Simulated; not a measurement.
## SrMgI4: complex band structure

Wanted: the relaxed cell of SrMgI4, its band edges and its decay constants. It is built by putting Mg for Ba in the BaSrI4 structure of space group R-3m, with the volume rescaled by atomic radii. The parent structure comes from the Materials Project.

Main program and level: unnamed code; PBE DFT, plane waves, PAW files, in the first sound run; inputs show where later runs differ.

This is a report of a sequence of runs, with most program output left out.

The structure was built from a prototype and need not be the compound's stable phase.

## (1) The starting structure

Symmetry: R-3m, No. 166, trigonal system. The conventional cell has a = 5.580 Å, b = 5.580 Å, c = 26.704 Å, α = 90.00°, β = 90.00°, γ = 120.00°. Nearest to Mg lie 8 I at 3.43 to 3.45 Å. Nearest to Sr lie 8 I at 3.28 to 3.37 Å. Nearest to I lie 1 Sr at 3.28 Å and 3 Mg at 3.43 Å. Nearest to I lie 3 Sr at 3.37 Å and 1 Mg at 3.45 Å. It derives from BaSrI4. Mg for Ba in the BaSrI4 structure of space group R-3m. Farther neighbours and most contacts between anions are not listed.

As a file:

```cif
data_structure
_symmetry_space_group_name_H-M 'P 1'
_symmetry_Int_Tables_number 1
_cell_length_a 9.4665
_cell_length_b 9.4665
_cell_length_c 9.4665
_cell_angle_alpha 34.283
_cell_angle_beta 34.283
_cell_angle_gamma 34.283
_cell_volume 240.04
loop_
_atom_site_label
_atom_site_type_symbol
_atom_site_fract_x
_atom_site_fract_y
_atom_site_fract_z
_atom_site_occupancy
Mg1 Mg 0.00000 0.00000 0.00000 1
Sr2 Sr 0.50000 0.50000 0.50000 1
I3 I 0.62280 0.62280 0.62280 1
I4 I 0.87090 0.87090 0.87090 1
I5 I 0.12910 0.12910 0.12910 1
I6 I 0.37720 0.37720 0.37720 1
```

## (2) Cell and atoms at rest

The substituted atoms don't fit the parent's cell, so cell and atoms relax together. A small smearing keeps the run stable in case the gap closes on the way.

File input.yaml:

```yaml
crystal:
  lattice:
    - [2.79007693, 1.6108516666, 8.9014233069]
    - [-2.79007693, 1.6108516666, 8.9014233069]
    - [0.0, -3.2217033332, 8.9014233069]
  atoms:
    - { symbol: Mg, position: [0.0, 0.0, 0.0] }
    - { symbol: Sr, position: [0.5, 0.5, 0.5] }
    - { symbol: I, position: [0.622801, 0.622801, 0.622801] }
    - { symbol: I, position: [0.870903, 0.870903, 0.870903] }
    - { symbol: I, position: [0.129097, 0.129097, 0.129097] }
    - { symbol: I, position: [0.377199, 0.377199, 0.377199] }
kpoints:
  mp_grid: { grid: [6, 6, 6] }
scf:
  occupations: { method: gaussian, width: 0.03 }
hamiltonian:
  xc: pbe
output:
  forces: true
  stress: true
relax:
  f_tol: 0.02
  max_steps: 60
  cell: {}
```

On the command line:

```sh
dft run input.yaml --threads 2 --pin off --max-ram 4096MiB --backend cpu --events-out ev --progress --plain --runs-dir out
```

It took 91 s on 2 threads of Intel Xeon Platinum 8259CL at 2.50GHz (Skylake/Cascade Lake), shared host; peak memory 0.75 GiB; 3 min of CPU time.

Relaxation path:

```
step  energy less that of the first step (eV)  largest force component (eV/Å)  pressure (GPa)  volume (Å³)
   1                                   0.0000                          0.6840            0.20       240.04
   2                                  -0.3095                          0.2540           -0.38       240.66
   3                                  -0.3482                          0.0351            0.08       235.69
   4                                  -0.3589                          0.0285            0.10       235.66
   5                                  -0.3710                          0.0263            0.13       235.51
   6                                  -0.3838                          0.0232            0.16       235.52
   7                                  -0.3965                          0.0225            0.17       235.65
   8                                  -0.4455                          0.0852            0.30       237.46
   9                                  -0.4561                          0.1153            0.11       240.49
  10                                  -0.4586                          0.0736           -0.04       240.01
  11                                  -0.4605                          0.0030            0.00       240.21
 12*                                  -0.4610                          0.0030            0.01       240.21
```

Relaxation steps marked * repeat the geometry before them on a plane-wave basis chosen anew for their cell, so energy and pressure can jump there.

The run keeps the 12 symmetry operations that it works with, so distortions that break them were not tested.

```
     cell as run  before  after   change
           a (Å)   9.467  8.497  -10.2 %
           b (Å)   9.467  8.497  -10.2 %
           c (Å)   9.467  8.497  -10.2 %
           α (°)   34.28  41.18  +20.1 %
           β (°)   34.28  41.18  +20.1 %
           γ (°)   34.28  41.18  +20.1 %
volume (Å³/atom)   40.01  40.04   +0.1 %
```

The atoms that moved most (Å, as changes of fractional coordinates times the final cell):

```
atom     dx     dy      dz  length
  I3  0.000  0.000   0.381   0.381
  I6  0.000  0.000  -0.381   0.381
  I4  0.000  0.000   0.189   0.189
  I5  0.000  0.000  -0.189   0.189
```

The relaxed structure:

```cif
data_structure
_symmetry_space_group_name_H-M 'P 1'
_symmetry_Int_Tables_number 1
_cell_length_a 8.4968
_cell_length_b 8.4968
_cell_length_c 8.4968
_cell_angle_alpha 41.184
_cell_angle_beta 41.184
_cell_angle_gamma 41.184
_cell_volume 240.21
loop_
_atom_site_label
_atom_site_type_symbol
_atom_site_fract_x
_atom_site_fract_y
_atom_site_fract_z
_atom_site_occupancy
Mg1 Mg 0.00000 0.00000 0.00000 1
Sr2 Sr 0.50000 0.50000 0.50000 1
I3 I 0.63914 0.63914 0.63914 1
I4 I 0.87904 0.87904 0.87904 1
I5 I 0.12096 0.12096 0.12096 1
I6 I 0.36086 0.36086 0.36086 1
```

This step gave:

```
free energy  : -35526.6143 eV
Fermi energy : 6.010 eV
pressure     : 0.006231 GPa
```

The largest force component on a free atom ends at 0.0030 eV/Å.

## (3) The bulk crystal and its band edges

The energy window and the wavevectors of the next steps follow from the band edges, so these are searched first, off the mesh as well.

File input.yaml:

```yaml
crystal:
  lattice:
    - [2.988439352, 1.7253762643, 7.76450636]
    - [-2.988439352, 1.7253762643, 7.76450636]
    - [0.0, -3.4507525287, 7.76450636]
  atoms:
    - { symbol: Mg, position: [0.0, 0.0, 0.0] }
    - { symbol: Sr, position: [0.5, 0.5, 0.5] }
    - { symbol: I, position: [0.6391361481, 0.6391361481, 0.6391361481] }
    - { symbol: I, position: [0.8790369372, 0.8790369372, 0.8790369372] }
    - { symbol: I, position: [0.1209630628, 0.1209630628, 0.1209630628] }
    - { symbol: I, position: [0.3608638519, 0.3608638519, 0.3608638519] }
kpoints:
  mp_grid: { grid: [6, 6, 6] }
  band_path: { path: [VBM, CBM], npoints: 30 }
scf:
  occupations: { method: fixed }
hamiltonian:
  xc: pbe
output:
  eigenvalues: true
  write_potential: true
  write_density: true
  volumetric_format: npy
  elf: true
```

Elapsed: 39 s, on 2 threads; peak memory 0.7 GiB; 76 s of CPU time.

Numbers from this step:

| Property | Result |
| --- | --- |
| Fermi energy | 5.098 eV |
| gap on the k-mesh | 1.822 eV |
| gap on path | 1.802 eV, by band count; negative where bands overlap |
| direct gap on path | 2.324 eV |
| edge places on path | 0, 0.6078 1/A along the path |

Electronic bands along the path, in eV, zero at the Fermi level (highest filled level under fixed occupations); v1 is the highest filled band, c1 the lowest empty one:

```
  point     v4     v3     v2     v1    c1    c2    c3    c4
    VBM  -1.55  -0.51  -0.47   0.02  2.54  3.86  4.08  4.23
halfway  -1.61  -0.93  -0.66  -0.37  2.57  3.75  3.90  3.96
    CBM  -1.87  -1.19  -0.50  -0.50  1.82  3.85  3.85  3.96
```

ELF in the ac plane of the cell as run, not the conventional one, at fractional y = 0.000, with atoms of Mg within 0.2 Å of it. It is the smooth field of the valence electrons, not physical close to the nuclei.

Ten even steps from '_' (0.01) to '@' (0.78), each cell a mean:
```
--==--..++%%@@@@@@@@##--__--%%@@%%%%%%@@@@++..==
==++++....==**##%%%%##==....**@@@@%%##%%@@@@++..
..::--..__..::--==++**==..__--%%@@%%##**##@@@@++
++..________......::::::..__..**@@%%##****##@@@@
@@++..______..________________--%%@@%%##****%%@@
@@##--..__......______________..==%%@@%%######%%
@@%%==..__........______________..++%%@@%%%%%%%%
@@%%**::____........______________..==%%@@@@@@%%
@@@@##--______..........____________..--**%%@@@@
@@%%##==..______..........______________..--**%%
++****==..______............________________..--
....::::..________............__________......__
....________________............________::====--
**==::..______________..........________::**####
@@@@##++::______________..........______::++%%@@
@@@@@@@@##--..____________..........____..==%%@@
%%%%%%@@@@%%==..______________........__..--##@@
%%%%####%%@@%%==..______________..........::**@@
@@%%##**##%%@@%%--________________....____..==%%
@@@@##****##%%@@##::____......______________..++
++@@@@##****##@@@@++..__::====--::....____......
..++@@@@######%%@@##::__::**####**==--..__--++--
==..++@@@@%%%%%%@@@@==....**%%@@%%%%##++..::++==
--==..++@@@@%%%%@@@@**....++@@@@@@@@@@@@++..==--
```
Columns run along a (8.5 Å), rows up along c (8.5 Å). Atoms in or near the plane, at fractional coordinates: Mg at (0.00, 0.00).

Valence density in the ac plane of the cell as run, not the conventional one, at fractional y = 0.000, with atoms of Mg within 0.2 Å of it. It is the smooth field of the valence electrons, not physical close to the nuclei.

Ten steps, logarithmic in the rise over the least value, from '0' (0 e/Å³) to '9' (23 e/Å³), each cell a mean:
```
994101111100001122221127
676100001000000123332112
133100000000000123443211
000000000000000012455321
100000000000000002345432
100000000000000001234432
110000000000000000122332
210000000000000000001222
110000000000000000000111
110000000000000000000001
000000000000000000000000
000000000000000000000000
000000000000000000000000
000000000000000000000000
111000000000000000000001
222100000000000000000011
233211000000000000000001
233332100000000000000001
134543210000000000000001
123554310000000000000000
112355321000000000000111
111234332100000000000364
621123332100001111000379
961111222100001121110169
```
Columns run along a (8.5 Å), rows up along c (8.5 Å). Atoms in or near the plane, at fractional coordinates: Mg at (0.00, 0.00).

Electrostatic potential energy in the ac plane of the cell as run, not the conventional one, at fractional y = 0.000, with atoms of Mg within 0.2 Å of it. With pseudopotentials it is smooth inside the atoms' cores, unlike the true potential.

Ten even steps from '_' (-19 eV) to '@' (10 eV), each cell a mean:
```
______++%%%%%%%%%%%%@@@@@@@@%%##==--==**####--__
______--##%%@@@@@@@@@@@@@@@@@@##==....::++####--
==..__::**%%@@@@@@@@@@@@@@@@@@%%++::..::::++####
##**====**##%%@@@@@@@@@@@@@@@@@@##--..--::::++##
%%%%##**####%%@@@@@@@@@@@@@@@@@@@@##--::--::::**
%%%%%%%%%%%%%%@@@@@@@@@@@@@@@@@@@@%%**--......==
##%%@@@@@@@@@@@@@@@@@@@@@@@@@@@@@@@@%%##--::..--
##%%@@@@@@@@@@@@@@@@@@@@@@@@@@@@@@@@@@@@##++====
##%%@@@@@@@@@@@@@@@@@@@@@@@@@@@@@@@@@@@@@@%%####
%%@@@@@@@@@@@@@@@@@@@@@@@@@@@@@@@@@@@@@@@@@@@@%%
@@@@@@@@@@@@@@@@@@@@@@@@@@@@@@@@@@@@@@@@@@@@@@@@
@@@@@@@@@@@@@@@@@@@@@@@@@@@@@@@@@@@@@@@@@@@@@@@@
@@@@@@@@@@@@@@@@@@@@@@@@@@@@@@@@@@@@@@@@@@@@@@@@
@@@@@@@@@@@@@@@@@@@@@@@@@@@@@@@@@@@@@@@@@@@@@@@@
%%%%%%@@@@@@@@@@@@@@@@@@@@@@@@@@@@@@@@@@@@@@@@%%
******%%@@@@@@@@@@@@@@@@@@@@@@@@@@@@@@@@@@@@@@%%
++----==##%%@@@@@@@@@@@@@@@@@@@@@@@@@@@@@@@@@@%%
++::....--**%%@@@@@@@@@@@@@@@@@@@@@@%%%%%%@@@@%%
##--..::::--**%%@@@@@@@@@@@@@@@@@@@@%%####%%%%%%
%%++::::--::--##@@@@@@@@@@@@@@@@@@@@%%##****##%%
####++::::::..==%%@@@@@@@@@@@@@@@@@@%%**==::--++
==####++::....--**%%@@@@@@@@@@@@@@@@%%##==______
__--####++--::--**%%@@@@@@@@@@%%%%%%%%%%**..____
____==##%%##++++**%%@@@@@@@@%%######%%%%##==____
```
Columns run along a (8.5 Å; values clipped at the 3rd and 97th percentile), rows up along c (8.5 Å). Atoms in or near the plane, at fractional coordinates: Mg at (0.00, 0.00).

The searched edges give 1.80 eV, against 1.82 eV on the mesh.

## (4) Complex bands

This step: PBE DFT, plane waves, PAW files; complex bands by layer matching along the plane's normal.

The same crystal is laid in a cell whose first two vectors span the (001) plane (indices of the standard conventional cell, whose axes can be ordered otherwise than in the bulk input). At fixed energy and wavevector in the plane the solver finds all kz, real and complex. A few wavevectors are listed, (0, 0), (-0.2917, 0.2865) and (-0.4219, 0.2865) in units of the plane's reciprocal vectors; the slowest state needn't be among them.

File input.yaml:

```yaml
crystal:
  lattice:
    - [5.976878704, 0.0, 0.0]
    - [2.988439352, 5.176128793, 0.0]
    - [2.988439352, 1.725376264, 7.76450636]
  atoms:
    - { symbol: Mg, position: [0.0, 0.0, 0.0] }
    - { symbol: Sr, position: [0.5, 0.5, 0.5] }
    - { symbol: I, position: [0.3608638519, 0.3608638519, 0.9174084443] }
    - { symbol: I, position: [0.1209630628, 0.1209630628, 0.6371108116] }
    - { symbol: I, position: [0.8790369372, 0.8790369372, 0.3628891884] }
    - { symbol: I, position: [0.6391361481, 0.6391361481, 0.0825915557] }
kpoints:
  mp_grid: { grid: [6, 6, 6] }
scf:
  occupations: { method: fixed }
hamiltonian:
  xc: pbe
output:
  eigenvalues: true
  transmission:
    leads: [[0, 0]]
    kpoints: [[0.0, 0.0], [-0.2917, 0.2865], [-0.4219, 0.2865]]
    e_range: [-1.0, 2.8]
    de: 0.08
```

Run time: 1.7 min. Hardware: 2 threads; peak memory 1.1 GiB.

Numbers from this step:

* level to which the leads are filled: 0.9111 eV from the Fermi level
* decay constant at the filling level, zone centre: 0.2281 Å⁻¹
* decay constant at the filling level, slowest listed point: 0.228 Å⁻¹

K parallel (0, 0); values up to 1.5 1/Å, a degenerate pair printed once or twice; energies at which all values exceed this have no row. The Im kz of the slowest decaying states by energy, zero at the highest filled level on the SCF mesh:

```
energy (eV)  decay 1 (Å⁻¹)  decay 2 (Å⁻¹)  decay 3 (Å⁻¹)  decay 4 (Å⁻¹)
      -1.00          0.116          0.139          0.270          0.517
      -0.84          0.178          0.298          0.512          0.773
      -0.60          0.212          0.329          0.504          0.778
      -0.44          0.117          0.227          0.344          0.498
      -0.28          0.212          0.238          0.357          0.490
      -0.04          0.247          0.288          0.373          0.476
       0.12          0.250          0.323          0.383          0.465
       0.28          0.250          0.350          0.392          0.451
       0.52          0.246          0.381          0.417          0.781
       0.68          0.241          0.397          0.412          0.779
       0.92          0.228          0.403          0.416          0.776
       1.08          0.216          0.396          0.427          0.774
       1.24          0.199          0.388          0.435          0.771
       1.48          0.163          0.374          0.445          0.766
       1.64          0.126          0.363          0.451          0.762
       1.80         0.0465          0.350          0.456          0.758
       2.04          0.326          0.465          0.717          0.751
       2.20          0.305          0.474          0.670          0.745
       2.36          0.132          0.245          0.287          0.493
       2.60          0.212          0.302          0.516          0.730
       2.76          0.216          0.298          0.490          0.722
```

K parallel (-0.2917, 0.2865); values up to 1.5 1/Å, a degenerate pair printed once or twice; energies at which all values exceed this have no row. Im kz of the slowest decaying states against energy, zero at the highest filled level on the SCF mesh:

```
energy (eV)  decay 1 (Å⁻¹)  decay 2 (Å⁻¹)  decay 3 (Å⁻¹)  decay 4 (Å⁻¹)
      -1.00          0.160          0.162          0.180          0.525
      -0.76          0.212          0.223          0.516          0.522
      -0.44          0.136          0.503          0.508          0.663
      -0.20          0.183          0.236          0.239          0.493
      -0.04          0.260          0.266          0.487          0.491
       0.04          0.149          0.258          0.266          0.484
       0.36          0.342          0.362          0.364          0.468
       0.60          0.377          0.410          0.411          0.451
       0.92          0.400          0.411          0.415          0.467
       1.16          0.388          0.391          0.405          0.490
       1.40          0.364          0.367          0.402          0.504
       1.72          0.325          0.329          0.386          0.495
       1.96          0.286          0.291          0.366          0.484
       2.20          0.223          0.233          0.340          0.473
       2.52          0.253          0.287          0.455          0.503
       2.76          0.219          0.225          0.247          0.437
```

K parallel (-0.4219, 0.2865); values up to 1.5 1/Å, a degenerate pair printed once or twice; energies at which all values exceed this have no row. Table of Im kz of the slowest decaying states by energy, zero at the highest filled level on the SCF mesh:

```
energy (eV)  decay 1 (Å⁻¹)  decay 2 (Å⁻¹)  decay 3 (Å⁻¹)  decay 4 (Å⁻¹)
      -1.00          0.160          0.162          0.180          0.525
      -0.84          0.201          0.215          0.519          0.526
      -0.60          0.206          0.214          0.509          0.515
      -0.44          0.136          0.503          0.508          0.663
      -0.28          0.196          0.207          0.210          0.497
      -0.04          0.260          0.266          0.487          0.491
       0.12          0.262          0.288          0.291          0.480
       0.28          0.324          0.341          0.344          0.472
       0.52          0.368          0.395          0.397          0.458
       0.68          0.385          0.425          0.426          0.443
       0.92          0.400          0.412          0.415          0.467
       1.08          0.396          0.399          0.404          0.483
       1.24          0.381          0.384          0.405          0.495
       1.48          0.356          0.359          0.399          0.504
       1.64          0.336          0.340          0.391          0.498
       1.80          0.314          0.318          0.380          0.491
       2.04          0.270          0.275          0.358          0.481
       2.20          0.223          0.232          0.340          0.473
       2.36          0.239          0.317          0.465          0.509
       2.60          0.125          0.253          0.266          0.449
       2.76          0.219          0.225          0.247          0.437
```

At the listed wavevectors the last open channel is at -0.04 eV and the next at +1.88 eV on the grid. At +0.92 eV, the grid energy nearest the filling level (the middle of the gap on the SCF mesh), the slowest state at the listed wavevectors decays with κ = 0.228 Å⁻¹, its amplitude falling by e over 4.4 Å. Through 1 nm of this crystal that state's transmission falls by exp(−2 × 0.228 Å⁻¹ × 10 Å) = 0.010.

## (5) Band edges at another level, cutoff 1142.88 eV

This step: PBE DFT, plane waves, norm-conserving files.

The edges again with norm-conserving files, at the same atoms. Against that run the cutoff is 1143 eV against 420.

File input.yaml:

```yaml
crystal:
  lattice:
    - [2.988439352, 1.7253762643, 7.76450636]
    - [-2.988439352, 1.7253762643, 7.76450636]
    - [0.0, -3.4507525287, 7.76450636]
  atoms:
    - { symbol: Mg, position: [0.0, 0.0, 0.0] }
    - { symbol: Sr, position: [0.5, 0.5, 0.5] }
    - { symbol: I, position: [0.6391361481, 0.6391361481, 0.6391361481] }
    - { symbol: I, position: [0.8790369372, 0.8790369372, 0.8790369372] }
    - { symbol: I, position: [0.1209630628, 0.1209630628, 0.1209630628] }
    - { symbol: I, position: [0.3608638519, 0.3608638519, 0.3608638519] }
kpoints:
  mp_grid: { grid: [6, 6, 6] }
  band_path: { path: [VBM, CBM], npoints: 30 }
scf:
  occupations: { method: fixed }
hamiltonian:
  xc: pbe
  pseudopotentials: { kind: nc }
output:
  eigenvalues: true
```

Run time: 1.9 min. Hardware: 2 threads; peak memory 1.3 GiB; 3.8 min of CPU time.

Numbers from this step:

```yaml
free_energy: -3962.4023 eV
fermi_energy: 3.763 eV
gap_on_the_k_mesh: 1.815 eV
gap_on_path: 1.795 eV, by band count; negative where bands overlap
direct_gap_on_path: 2.316 eV
```

Electronic bands along the path, in eV, zero at the Fermi level (highest filled level under fixed occupations); v1 is the highest filled band, c1 the lowest empty one:

```
  point     v4     v3     v2     v1    c1    c2    c3    c4
    VBM  -1.55  -0.51  -0.47   0.02  2.53  3.86  4.08  4.23
halfway  -1.61  -0.93  -0.66  -0.37  2.56  3.75  3.90  3.96
    CBM  -1.87  -1.19  -0.50  -0.50  1.82  3.85  3.85  3.96
```

The searched edges give 1.80 eV, under the 1.82 eV of the mesh, which misses an edge.

(Continued in part 2 of 2.)

[Logs are printed without paths, hosts, clocks, repeated set-up lines and the standing remarks that a program may print on its own settings, such as how far it seeks lower states.]

[Hosts, paths, dates, database ids (printed as entryN), source tags and the programs' standing remarks are cut or masked in the printed files.]
